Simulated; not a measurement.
**KH2BrO: complex band structure**

Wanted: the relaxed cell of KH2BrO, its band edges and its decay constants. It is built by putting Br for I, K for Li in the LiH2IO structure of space group Pmma, with the volume rescaled by atomic radii. The parent structure comes from the Materials Project.

Calculated with an electronic-structure code; PBE DFT, plane waves, PAW files, in the first sound run; inputs show where later runs differ.

This is a report of a sequence of runs, with most program output left out.

The structure was built from a prototype and need not be the compound's stable phase.

### Step 1. The structure

Symmetry: Pmma, No. 51, orthorhombic system. Conventional cell: a = 7.107 Å, b = 4.857 Å, c = 6.208 Å, α = 90.00°, β = 90.00°, γ = 90.00°. Nearest to K lie 2 O at 2.33 Å and 4 H at 2.95 Å and 4 Br at 3.40 Å. Nearest to H lie 1 O at 1.09 Å and 1 H at 1.70 Å and 1 Br at 2.90 Å and 2 K at 2.95 Å. Br has 2 H at 2.90 Å and 4 K at 3.40 Å nearest. O has 2 H at 1.09 Å and 2 K at 2.33 Å nearest. It derives from LiH2IO. Br for I, K for Li in the LiH2IO structure of space group Pmma. Farther neighbours and most contacts between anions are not listed.

### Step 2. Cell and atoms at rest

The substituted atoms don't fit the parent's cell, so cell and atoms relax together. A small smearing keeps the run stable in case the gap closes on the way.

Input file input.yaml:

```yaml
crystal:
  lattice:
    - [7.1071957965, 0.0, 0.0]
    - [0.0, 4.856795149, 0.0]
    - [0.0, 0.0, 6.2078230783]
  atoms:
    - { symbol: K, position: [0.5, 0.5, 0.0] }
    - { symbol: K, position: [0.0, 0.5, 0.0] }
    - { symbol: H, position: [0.75, 0.675496, 0.352828] }
    - { symbol: H, position: [0.75, 0.324504, 0.352828] }
    - { symbol: H, position: [0.25, 0.675496, 0.647172] }
    - { symbol: H, position: [0.25, 0.324504, 0.647172] }
    - { symbol: Br, position: [0.75, 0.0, 0.745454] }
    - { symbol: Br, position: [0.25, 0.0, 0.254546] }
    - { symbol: O, position: [0.75, 0.5, 0.242964] }
    - { symbol: O, position: [0.25, 0.5, 0.757036] }
kpoints:
  mp_grid: { grid: [4, 4, 4] }
scf:
  occupations: { method: gaussian, width: 0.03 }
hamiltonian:
  xc: pbe
output:
  forces: true
  stress: true
relax:
  f_tol: 0.02
  max_steps: 60
  cell: {}
```

The run is started by

```
$ dft run input.yaml --threads 2 --pin off --max-ram 4096MiB --backend cpu --events-out ev --progress --plain --runs-dir out
```

The job ended after 24 s (2 threads of AMD EPYC 9R45, shared host; peak memory 0.61 GiB; 47 s of CPU time).

The steps of the relaxation:

| step | energy less that of the first step (eV) | largest force component (eV/Å) | pressure (GPa) | volume (Å³) |
| --- | --- | --- | --- | --- |
| 1 | 0.0000 | 6.0093 | -0.73 | 214.28 |
| 2 | -1.6843 | 2.4832 | -0.91 | 221.24 |
| 3 | -2.1405 | 0.6870 | 0.95 | 214.56 |
| 4 | -2.2937 | 0.1686 | 0.71 | 206.54 |
| 5 | -2.3324 | 0.1421 | 0.35 | 208.11 |
| 6 | -2.3398 | 0.0759 | -0.06 | 211.76 |
| 7 | -2.3409 | 0.0273 | -0.03 | 212.08 |
| 8 | -2.3412 | 0.0019 | -0.01 | 211.93 |
| 9* | -2.3808 | 0.0064 | 0.20 | 211.93 |
| 10 | -2.3933 | 0.0412 | 0.06 | 214.04 |
| 11 | -2.3936 | 0.0235 | -0.01 | 215.42 |
| 12 | -2.3937 | 0.0107 | 0.00 | 215.41 |
| 13* | -2.4023 | 0.0111 | 0.05 | 215.41 |
| 14 | -2.4022 | 0.0009 | 0.02 | 216.02 |
| 15 | -2.4017 | 0.0021 | 0.00 | 216.44 |
| 16* | -2.4033 | 0.0020 | 0.00 | 216.44 |

Relaxation steps marked * repeat the geometry before them on a plane-wave basis chosen anew for their cell, so energy and pressure can jump there.

Forces are held to the 8 operations that the run works with; a distortion that breaks them can't arise in this run.

| cell as run | before | after | change |
| --- | --- | --- | --- |
| a (Å) | 7.107 | 8.266 | +16.3 % |
| b (Å) | 4.857 | 4.651 | -4.2 % |
| c (Å) | 6.208 | 5.629 | -9.3 % |
| volume (Å³/atom) | 21.43 | 21.64 | +1.0 % |

The atoms that moved most (Å, as changes of fractional coordinates times the final cell):

| atom | dx | dy | dz | length |
| --- | --- | --- | --- | --- |
| O10 | 0.000 | 0.000 | -0.522 | 0.522 |
| O9 | 0.000 | 0.000 | 0.522 | 0.522 |
| H3 | 0.000 | -0.046 | 0.519 | 0.521 |
| H4 | 0.000 | 0.046 | 0.519 | 0.521 |
| H5 | 0.000 | -0.046 | -0.519 | 0.521 |
| H6 | 0.000 | 0.046 | -0.519 | 0.521 |
| Br7 | 0.000 | 0.000 | 0.109 | 0.109 |
| Br8 | 0.000 | 0.000 | -0.109 | 0.109 |

The relaxed structure:

```cif
data_structure
_symmetry_space_group_name_H-M 'P 1'
_symmetry_Int_Tables_number 1
_cell_length_a 8.2664
_cell_length_b 4.6511
_cell_length_c 5.6293
_cell_angle_alpha 90.000
_cell_angle_beta 90.000
_cell_angle_gamma 90.000
_cell_volume 216.44
loop_
_atom_site_label
_atom_site_type_symbol
_atom_site_fract_x
_atom_site_fract_y
_atom_site_fract_z
_atom_site_occupancy
K1 K 0.50000 0.50000 0.00000 1
K2 K 0.00000 0.50000 0.00000 1
H3 H 0.75000 0.66550 0.44510 1
H4 H 0.75000 0.33450 0.44510 1
H5 H 0.25000 0.66550 0.55490 1
H6 H 0.25000 0.33450 0.55490 1
Br7 Br 0.75000 0.00000 0.76480 1
Br8 Br 0.25000 0.00000 0.23520 1
O9 O 0.75000 0.50000 0.33569 1
O10 O 0.25000 0.50000 0.66431 1
```

Numbers from this step:

```
free energy  : -9848.4311 eV
Fermi energy : 1.852 eV
pressure     : 0.001656 GPa
```

The largest force component on a free atom ends at 0.0020 eV/Å.

### Step 3. Band edges

The energy window and the wavevectors of the next steps follow from the band edges, so these are searched first, off the mesh as well.

Input file input.yaml:

```yaml
crystal:
  lattice:
    - [8.2664326659, 0.0, 0.0]
    - [0.0, 4.6511070091, 0.0]
    - [0.0, 0.0, 5.629328574]
  atoms:
    - { symbol: K, position: [0.5, 0.5, 0.0] }
    - { symbol: K, position: [0.0, 0.5, 0.0] }
    - { symbol: H, position: [0.75, 0.6655002125, 0.4450958748] }
    - { symbol: H, position: [0.75, 0.3344997875, 0.4450958748] }
    - { symbol: H, position: [0.25, 0.6655002125, 0.5549041252] }
    - { symbol: H, position: [0.25, 0.3344997875, 0.5549041252] }
    - { symbol: Br, position: [0.75, 0.0, 0.7647989035] }
    - { symbol: Br, position: [0.25, 0.0, 0.2352010965] }
    - { symbol: O, position: [0.75, 0.5, 0.3356910281] }
    - { symbol: O, position: [0.25, 0.5, 0.6643089719] }
kpoints:
  mp_grid: { grid: [4, 6, 4] }
  band_path: { path: [VBM, CBM], npoints: 30 }
scf:
  occupations: { method: fixed }
hamiltonian:
  xc: pbe
output:
  eigenvalues: true
  write_potential: true
  write_density: true
  volumetric_format: npy
```

Elapsed: 6.8 s, on 2 threads; peak memory 0.56 GiB.

Numbers from this step:

```
free energy         : -9848.4316 eV
Fermi energy        : -0.3243 eV
gap on the k-mesh   : 4.352 eV
gap on path         : 4.352 eV, by band count; negative where bands overlap
direct gap on path  : 4.352 eV
edge places on path : 0, 0 1/A along the path
```

Levels at VBM (eV): -6.58, -6.57, -3.71, -3.52, -1.61, -1.17, -0.45, -0.30, -0.21, -0.10, -0.10, 0.00, 4.35, 6.14, 6.58, 7.55, 7.81, 7.96.

The searched edges give 4.35 eV, as on the mesh.

### Step 4. Decaying states in the gap, plane (100), k-mesh 6×4×4

This step: PBE DFT, plane waves, PAW files; complex bands by layer matching along the plane's normal.

The same crystal is laid in a cell whose first two vectors span the (100) plane (indices of the standard conventional cell, whose axes can be ordered otherwise than in the bulk input). At fixed energy and wavevector in the plane the solver finds all kz, real and complex. A few wavevectors are listed, (0, 0) and (0.5, 0) in units of the plane's reciprocal vectors; the slowest state needn't be among them.

Input file input.yaml:

```yaml
crystal:
  lattice:
    - [4.651107009, 0.0, 0.0]
    - [0.0, 5.629328574, 0.0]
    - [0.0, 0.0, 8.266432666]
  atoms:
    - { symbol: K, position: [0.5, 0.0, 0.5] }
    - { symbol: K, position: [0.5, 0.0, 0.0] }
    - { symbol: H, position: [0.6655002125, 0.4450958748, 0.75] }
    - { symbol: H, position: [0.3344997875, 0.4450958748, 0.75] }
    - { symbol: H, position: [0.6655002125, 0.5549041252, 0.25] }
    - { symbol: H, position: [0.3344997875, 0.5549041252, 0.25] }
    - { symbol: Br, position: [0.0, 0.7647989035, 0.75] }
    - { symbol: Br, position: [0.0, 0.2352010965, 0.25] }
    - { symbol: O, position: [0.5, 0.3356910281, 0.75] }
    - { symbol: O, position: [0.5, 0.6643089719, 0.25] }
kpoints:
  mp_grid: { grid: [6, 4, 4] }
scf:
  occupations: { method: fixed }
hamiltonian:
  xc: pbe
output:
  eigenvalues: true
  transmission:
    leads: [[0, 0]]
    kpoints: [[0.0, 0.0], [0.5, 0.0]]
    e_range: [-1.0, 5.35]
    de: 0.13
```

The job ended after 20 s (2 threads; peak memory 0.89 GiB).

This step gave:

* level to which the leads are filled: 2.176 eV from the Fermi level
* decay constant at the filling level, zone centre: 0.4066 Å⁻¹
* decay constant at the filling level, slowest listed point: 0.4066 Å⁻¹

K parallel (0, 0); values up to 1.5 1/Å, a degenerate pair printed once or twice; energies at which all values exceed this have no row. Im kz of the slowest decaying states against energy, zero at the highest filled level on the SCF mesh:

| energy (eV) | decay 1 (Å⁻¹) | decay 2 (Å⁻¹) | decay 3 (Å⁻¹) | decay 4 (Å⁻¹) |
| --- | --- | --- | --- | --- |
| -1.00 | 0.296 | 0.693 | 0.854 | 0.871 |
| -0.74 | 0.428 | 0.499 | 0.759 | 0.812 |
| -0.48 | 0.150 | 0.394 | 0.610 | 0.790 |
| -0.22 | 0.0814 | 0.163 | 0.814 | 1.04 |
| 0.04 | 0.117 | 0.394 | 0.465 | 0.843 |
| 0.30 | 0.278 | 0.573 | 0.666 | 0.863 |
| 0.56 | 0.340 | 0.661 | 0.766 | 0.874 |
| 0.69 | 0.360 | 0.692 | 0.802 | 0.876 |
| 0.95 | 0.387 | 0.737 | 0.855 | 0.876 |
| 1.21 | 0.403 | 0.768 | 0.870 | 0.894 |
| 1.47 | 0.411 | 0.791 | 0.861 | 0.924 |
| 1.73 | 0.413 | 0.809 | 0.848 | 0.929 |
| 1.99 | 0.410 | 0.826 | 0.833 | 0.898 |
| 2.25 | 0.402 | 0.816 | 0.852 | 0.974 |
| 2.51 | 0.390 | 0.797 | 0.841 | 0.982 |
| 2.77 | 0.374 | 0.777 | 0.828 | 0.988 |
| 3.03 | 0.352 | 0.756 | 0.814 | 0.990 |
| 3.29 | 0.325 | 0.733 | 0.798 | 0.982 |
| 3.55 | 0.290 | 0.708 | 0.781 | 0.971 |
| 3.68 | 0.269 | 0.695 | 0.771 | 0.965 |
| 3.94 | 0.216 | 0.668 | 0.751 | 0.953 |
| 4.20 | 0.135 | 0.639 | 0.730 | 0.939 |
| 4.46 | 0.608 | 0.706 | 0.924 | 0.969 |
| 4.72 | 0.574 | 0.680 | 0.907 | 0.959 |
| 4.98 | 0.537 | 0.652 | 0.889 | 0.949 |
| 5.24 | 0.496 | 0.621 | 0.870 | 0.936 |

K parallel (0.5, 0); values up to 1.5 1/Å, a degenerate pair printed once or twice; energies at which all values exceed this have no row. The Im kz of the slowest decaying states by energy, zero at the highest filled level on the SCF mesh:

| energy (eV) | decay 1 (Å⁻¹) | decay 2 (Å⁻¹) | decay 3 (Å⁻¹) | decay 4 (Å⁻¹) |
| --- | --- | --- | --- | --- |
| -1.000 | 0.180 | 0.545 | 0.645 | 1.03 |
| -0.480 | 0.182 | 0.315 | 0.642 | 0.731 |
| 0.040 | 0.310 | 0.553 | 0.720 | 0.775 |
| 0.560 | 0.537 | 0.689 | 0.766 | 1.01 |
| 0.950 | 0.600 | 0.753 | 0.787 | 1.06 |
| 1.470 | 0.639 | 0.803 | 0.812 | 1.07 |
| 1.990 | 0.651 | 0.807 | 0.849 | 1.06 |
| 2.510 | 0.645 | 0.802 | 0.870 | 1.05 |
| 3.030 | 0.627 | 0.787 | 0.876 | 1.03 |
| 3.550 | 0.598 | 0.765 | 0.870 | 0.951 |
| 3.940 | 0.569 | 0.742 | 0.857 | 0.894 |
| 4.460 | 0.520 | 0.703 | 0.815 | 0.828 |
| 4.980 | 0.458 | 0.654 | 0.731 | 0.784 |

At the listed wavevectors the last open channel is at -0.09 eV and the next at +4.46 eV on the grid. At +2.12 eV, the grid energy nearest the filling level (the middle of the gap on the SCF mesh), the slowest state at the listed wavevectors decays with κ = 0.407 Å⁻¹, its amplitude falling by e over 2.5 Å. Through 1 nm of this crystal that state's transmission falls by exp(−2 × 0.407 Å⁻¹ × 10 Å) = 2.9e-4.

### Step 5. Decaying states in the gap, plane (001), k-mesh 4×6×4

The same for the (001) plane, at (0, 0) and (0.5, 0), to see how the decay depends on direction.

Input file input.yaml:

```yaml
crystal:
  lattice:
    - [8.266432666, 0.0, 0.0]
    - [0.0, 4.651107009, 0.0]
    - [0.0, 0.0, 5.629328574]
  atoms:
    - { symbol: K, position: [0.5, 0.5, 0.0] }
    - { symbol: K, position: [0.0, 0.5, 0.0] }
    - { symbol: H, position: [0.75, 0.6655002125, 0.4450958748] }
    - { symbol: H, position: [0.75, 0.3344997875, 0.4450958748] }
    - { symbol: H, position: [0.25, 0.6655002125, 0.5549041252] }
    - { symbol: H, position: [0.25, 0.3344997875, 0.5549041252] }
    - { symbol: Br, position: [0.75, 0.0, 0.7647989035] }
    - { symbol: Br, position: [0.25, 0.0, 0.2352010965] }
    - { symbol: O, position: [0.75, 0.5, 0.3356910281] }
    - { symbol: O, position: [0.25, 0.5, 0.6643089719] }
kpoints:
  mp_grid: { grid: [4, 6, 4] }
scf:
  occupations: { method: fixed }
hamiltonian:
  xc: pbe
output:
  eigenvalues: true
  transmission:
    leads: [[0, 0]]
    kpoints: [[0.0, 0.0], [0.5, 0.0]]
    e_range: [-1.0, 5.35]
    de: 0.16
```

The job ended after 30 s (2 threads; peak memory 1.2 GiB).

Numbers from this step:

* decay constant at the filling level, zone centre: 0.3869 Å⁻¹
* decay constant at the filling level, slowest listed point: 0.3869 Å⁻¹

K parallel (0, 0); values up to 1.5 1/Å, a degenerate pair printed once or twice; energies at which all values exceed this have no row. Im kz of the slowest decaying states against energy, zero at the highest filled level on the SCF mesh:

| energy (eV) | decay 1 (Å⁻¹) | decay 2 (Å⁻¹) | decay 3 (Å⁻¹) | decay 4 (Å⁻¹) |
| --- | --- | --- | --- | --- |
| -1.00 | 0.312 | 0.399 | 0.401 | 0.431 |
| -0.68 | 0.143 | 0.248 | 0.398 | 0.440 |
| -0.36 | 0.310 | 0.352 | 0.587 | 0.980 |
| -0.04 | 0.124 | 0.291 | 0.401 | 0.565 |
| 0.28 | 0.270 | 0.387 | 0.451 | 0.619 |
| 0.60 | 0.331 | 0.439 | 0.591 | 0.695 |
| 0.92 | 0.365 | 0.470 | 0.682 | 0.727 |
| 1.24 | 0.384 | 0.490 | 0.752 | 0.753 |
| 1.56 | 0.393 | 0.502 | 0.770 | 0.810 |
| 1.88 | 0.393 | 0.507 | 0.781 | 0.832 |
| 2.20 | 0.387 | 0.507 | 0.788 | 0.840 |
| 2.36 | 0.381 | 0.506 | 0.789 | 0.840 |
| 2.68 | 0.365 | 0.500 | 0.791 | 0.817 |
| 3.00 | 0.341 | 0.491 | 0.789 | 0.793 |
| 3.32 | 0.309 | 0.478 | 0.767 | 0.785 |
| 3.64 | 0.266 | 0.462 | 0.739 | 0.778 |
| 3.96 | 0.204 | 0.442 | 0.708 | 0.768 |
| 4.28 | 0.0897 | 0.418 | 0.675 | 0.757 |
| 4.60 | 0.390 | 0.638 | 0.743 | 0.770 |
| 4.92 | 0.356 | 0.596 | 0.727 | 0.733 |
| 5.24 | 0.314 | 0.547 | 0.695 | 0.709 |

K parallel (0.5, 0); values up to 1.5 1/Å, a degenerate pair printed once or twice; energies at which all values exceed this have no row. Im kz of the slowest decaying states against energy, zero at the highest filled level on the SCF mesh:

| energy (eV) | decay 1 (Å⁻¹) | decay 2 (Å⁻¹) | decay 3 (Å⁻¹) | decay 4 (Å⁻¹) |
| --- | --- | --- | --- | --- |
| -1.00 | 0.282 | 0.769 | 0.873 | 1.16 |
| -0.52 | 0.595 | 0.877 | 1.07 | 1.34 |
| -0.04 | 0.286 | 0.415 | 0.629 | 0.988 |
| 0.28 | 0.363 | 0.614 | 0.787 | 1.02 |
| 0.76 | 0.427 | 0.719 | 0.854 | 1.04 |
| 1.24 | 0.459 | 0.769 | 0.880 | 1.04 |
| 1.72 | 0.472 | 0.795 | 0.888 | 1.03 |
| 2.20 | 0.472 | 0.808 | 0.884 | 1.02 |
| 2.52 | 0.466 | 0.811 | 0.877 | 1.00 |
| 3.00 | 0.448 | 0.810 | 0.860 | 0.978 |
| 3.48 | 0.419 | 0.802 | 0.836 | 0.946 |
| 3.96 | 0.378 | 0.790 | 0.806 | 0.904 |
| 4.28 | 0.340 | 0.779 | 0.782 | 0.872 |
| 4.76 | 0.259 | 0.740 | 0.758 | 0.786 |
| 5.24 | 0.0784 | 0.690 | 0.699 | 0.732 |

At the listed wavevectors the last open channel is at -0.04 eV and the next at +4.44 eV on the grid. At +2.20 eV, the grid energy nearest the filling level (the middle of the gap on the SCF mesh), the slowest state at the listed wavevectors decays with κ = 0.387 Å⁻¹, its amplitude falling by e over 2.6 Å; the first such run, plane (100), gave 0.407 Å⁻¹.

### Step 6. Band edges at another level, cutoff 500 eV

This step: r2SCAN DFT, plane waves, PAW files.

The edges again with r2SCAN, at the same atoms. Against that run the cutoff is 500 eV against 420.

input.yaml, as its differences from that of step 5:

```diff
@@ -2,4 +2,4 @@
   lattice:
-    - [8.266432666, 0.0, 0.0]
-    - [0.0, 4.651107009, 0.0]
+    - [8.2664326659, 0.0, 0.0]
+    - [0.0, 4.6511070091, 0.0]
     - [0.0, 0.0, 5.629328574]
@@ -18,2 +18,3 @@
   mp_grid: { grid: [4, 6, 4] }
+  band_path: { path: [VBM, CBM], npoints: 30 }
 scf:
@@ -21,9 +22,4 @@
 hamiltonian:
-  xc: pbe
+  xc: r2scan
 output:
   eigenvalues: true
-  transmission:
-    leads: [[0, 0]]
-    kpoints: [[0.0, 0.0], [0.5, 0.0]]
-    e_range: [-1.0, 5.35]
-    de: 0.16
```

It took 13 s on 2 threads; peak memory 1 GiB; 26 s of CPU time.

This step gave:

| Property | Result |
| --- | --- |
| free energy | -9880.3426 eV |
| Fermi energy | -0.7295 eV |
| gap on the k-mesh | 4.921 eV |
| gap on path | 4.921 eV, by band count; negative where bands overlap |
| direct gap on path | 4.921 eV |

Levels at VBM (eV): -6.71, -6.71, -3.83, -3.64, -1.68, -1.27, -0.46, -0.29, -0.19, -0.09, -0.09, 0.00, 4.92, 6.71, 7.11.

The searched edges give 4.92 eV, as on the mesh.

For the gap on the k-mesh, step 3 gave 4.35 eV; this run, with r2SCAN and cutoff 500 eV, gives 4.92 eV.

### Step 7. Complex bands at another level, cutoff 500 eV

This step: r2SCAN DFT, plane waves, PAW files; complex bands by layer matching along the plane's normal.

The complex bands at that level, over its own gap, at (0, 0) and (0.5, 0).

Input file input.yaml:

```yaml
crystal:
  lattice:
    - [4.651107009, 0.0, 0.0]
    - [0.0, 5.629328574, 0.0]
    - [0.0, 0.0, 8.266432666]
  atoms:
    - { symbol: K, position: [0.5, 0.0, 0.5] }
    - { symbol: K, position: [0.5, 0.0, 0.0] }
    - { symbol: H, position: [0.6655002125, 0.4450958748, 0.75] }
    - { symbol: H, position: [0.3344997875, 0.4450958748, 0.75] }
    - { symbol: H, position: [0.6655002125, 0.5549041252, 0.25] }
    - { symbol: H, position: [0.3344997875, 0.5549041252, 0.25] }
    - { symbol: Br, position: [0.0, 0.7647989035, 0.75] }
    - { symbol: Br, position: [0.0, 0.2352010965, 0.25] }
    - { symbol: O, position: [0.5, 0.3356910281, 0.75] }
    - { symbol: O, position: [0.5, 0.6643089719, 0.25] }
kpoints:
  mp_grid: { grid: [6, 4, 4] }
scf:
  occupations: { method: fixed }
hamiltonian:
  xc: r2scan
output:
  eigenvalues: true
  transmission:
    leads: [[0, 0]]
    kpoints: [[0.0, 0.0], [0.5, 0.0]]
    e_range: [-1.0, 5.92]
    de: 0.14
```

Run time: 23 s. Hardware: 2 threads; peak memory 1.6 GiB.

This step gave:

```yaml
level_to_which_the_leads_are_filled: 2.461 eV from the Fermi level
decay_constant_at_the_filling_level_zone_centre: 0.4273 Å⁻¹
decay_constant_at_the_filling_level_slowest_listed_point: 0.4273 Å⁻¹
```

K parallel (0, 0); values up to 1.5 1/Å, a degenerate pair printed once or twice; energies at which all values exceed this have no row. The Im kz of the slowest decaying states by energy, zero at the highest filled level on the SCF mesh:

| energy (eV) | decay 1 (Å⁻¹) | decay 2 (Å⁻¹) | decay 3 (Å⁻¹) | decay 4 (Å⁻¹) |
| --- | --- | --- | --- | --- |
| -1.00 | 0.372 | 0.661 | 0.863 | 0.884 |
| -0.72 | 0.453 | 0.470 | 0.762 | 0.832 |
| -0.44 | 0.383 | 0.595 | 0.824 | 1.05 |
| -0.16 | 0.849 | 1.05 | 1.09 | 1.37 |
| -0.02 | 0.295 | 0.350 | 0.862 | 1.06 |
| 0.12 | 0.196 | 0.458 | 0.544 | 0.874 |
| 0.40 | 0.315 | 0.609 | 0.713 | 0.890 |
| 0.68 | 0.370 | 0.690 | 0.805 | 0.898 |
| 0.96 | 0.402 | 0.741 | 0.865 | 0.899 |
| 1.24 | 0.422 | 0.776 | 0.894 | 0.908 |
| 1.52 | 0.433 | 0.802 | 0.885 | 0.939 |
| 1.80 | 0.437 | 0.822 | 0.873 | 0.943 |
| 2.08 | 0.437 | 0.841 | 0.859 | 0.910 |
| 2.36 | 0.432 | 0.842 | 0.866 | 0.994 |
| 2.50 | 0.427 | 0.833 | 0.861 | 0.999 |
| 2.78 | 0.416 | 0.814 | 0.849 | 1.01 |
| 3.06 | 0.400 | 0.793 | 0.835 | 1.01 |
| 3.34 | 0.380 | 0.771 | 0.820 | 1.01 |
| 3.62 | 0.354 | 0.748 | 0.803 | 0.997 |
| 3.90 | 0.322 | 0.723 | 0.785 | 0.986 |
| 4.18 | 0.282 | 0.696 | 0.765 | 0.973 |
| 4.46 | 0.228 | 0.667 | 0.743 | 0.959 |
| 4.74 | 0.147 | 0.636 | 0.719 | 0.943 |
| 5.02 | 0.602 | 0.694 | 0.927 | 0.983 |
| 5.30 | 0.566 | 0.665 | 0.908 | 0.972 |
| 5.58 | 0.525 | 0.634 | 0.889 | 0.960 |
| 5.86 | 0.480 | 0.600 | 0.868 | 0.946 |

(Continued in part 2 of 2.)

[Logs are printed without paths, hosts, clocks, repeated set-up lines and the standing remarks that a program may print on its own settings, such as how far it seeks lower states.]

[Hosts, paths, dates, database ids (printed as entryN), source tags and the programs' standing remarks are cut or masked in the printed files.]
